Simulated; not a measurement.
# Calculated records

**PbTe(001) slab, 2 layers: from the cell to its phonons**

The cell holds 4 atoms: 2 Pb and 2 Te. Its edges and angles: a = 4.509 Å, b = 4.509 Å, c = 30.260 Å, α = 90.0°, β = 90.0°, γ = 90.0°. Vacuum lies along c.

```
method                                                  : DFT LDA, scalar-relativistic, plane waves, PAW; PAW set soft_1
program                                                 : unnamed code
settings of one run                                     : cutoff 420 eV, 8×8×1 k-mesh, 4×4×1 q-mesh, fixed occupations, PAW set soft 1
cost                                                    : 7 runs, 27 min in all on 4 threads of Arm Neoverse V1, shared host (the runs of this entry)
notes                                                   : In doubt: the program warns that the response may not be converged on this k-mesh (in some of the runs), which bears on dielectric and field responses. Values taken over the cell’s volume include its vacuum. The program’s warnings: phonon interpolation lacks dipole term and symmetry narrowed by fft grid. In a sheet or slab the interpolated bending branch near Γ is rough, since the rotational sum rule isn’t imposed. The interpolation holds no dipole term, so the longitudinal optical branches lack the steep rise from Γ that a polar sheet shows. [rest of the remark cut]
space group after relaxation (within 0.01 Å)            : P4/nmm
area per atom                                           : 5.08 Å²
gap on the k-mesh                                       : 1.30 eV
highest optical mode at the zone centre (no LO-TO term) : 133 cm⁻¹
lowest optical zone-centre mode                         : 34.4 cm⁻¹
lowest mode on the q mesh (acoustic modes at Γ apart)   : 15.1 cm⁻¹
highest frequency on the path or at a solved wavevector : 133 cm⁻¹
zero-point energy per atom                              : 13.5 meV
heat capacity at 300 K                                  : 24.6 J/(mol atoms K)
vibrational entropy at 300 K                            : 55.0 J/(mol atoms K)
imaginary modes on the 4×4×1 q mesh                     : none
```

The structure is a minimum as far as tested: no mode is imaginary at the 6 irreducible wavevectors of the 4×4×1 mesh, and the softest away from the acoustic zeros lies at 15 cm⁻¹. Without the field, the optical modes at Γ span 34 to 133 cm⁻¹.

[Logs are printed without paths, hosts, clocks, repeated set-up lines and the standing remarks that a program may print on its own settings, such as how far it seeks lower states.]

[Hosts, paths, dates, database ids (printed as entryN), source tags and the programs' standing remarks are cut or masked in the printed files.]
